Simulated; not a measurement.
Records of electronic-structure calculations.

```
! title: A hypothetical structure for LuScAl5
! method: DFT, PBEsol, plane-wave PAW, files of the set soft_1, scalar-relativistic, no spin, cell and ions relaxed at zero pressure; PAW set soft_1 (and 1 further level or step)
! program: unnamed code
! settings of one run: cutoff 420 eV, 6×6×4 k-mesh, Fermi-Dirac occupations, smearing width 0.05 eV, PAW set soft 1
! cost: 2 runs, 26 s in all on 4 threads of AMD EPYC 9R14 (Zen 4), shared host (the runs of this entry)
! notes: Bands cross the Fermi level, so it is a metal or semimetal at this level. The electron count is odd, which forces that without spin polarisation or a larger cell. Spin-orbit coupling is left out, which can matter for elements this heavy.
! space group, relaxed: P4/mmm
! conventional cell: a = 4.103, b = 4.103, c = 8.183 Å; α = 90.0°, β = 90.0°, γ = 90.0°
! volume per atom: 19.68 Å³ (guess 18.64)
CELL_PARAMETERS angstrom
4.10334 0.00000 0.00000
0.00000 4.10334 0.00000
0.00000 0.00000 8.18282
ATOMIC_POSITIONS crystal
Lu 0.00000 0.00000 0.00000
Sc 0.00000 0.00000 0.50000
Al 0.50000 0.00000 0.74303
Al 0.00000 0.50000 0.74303
Al 0.50000 0.00000 0.25697
Al 0.00000 0.50000 0.25697
Al 0.50000 0.50000 0.00000
```

[Logs are printed without paths, hosts, clocks, repeated set-up lines and the standing remarks that a program may print on its own settings, such as how far it seeks lower states.]

[Hosts, paths, dates, database ids (printed as entryN), source tags and the programs' standing remarks are cut or masked in the printed files.]
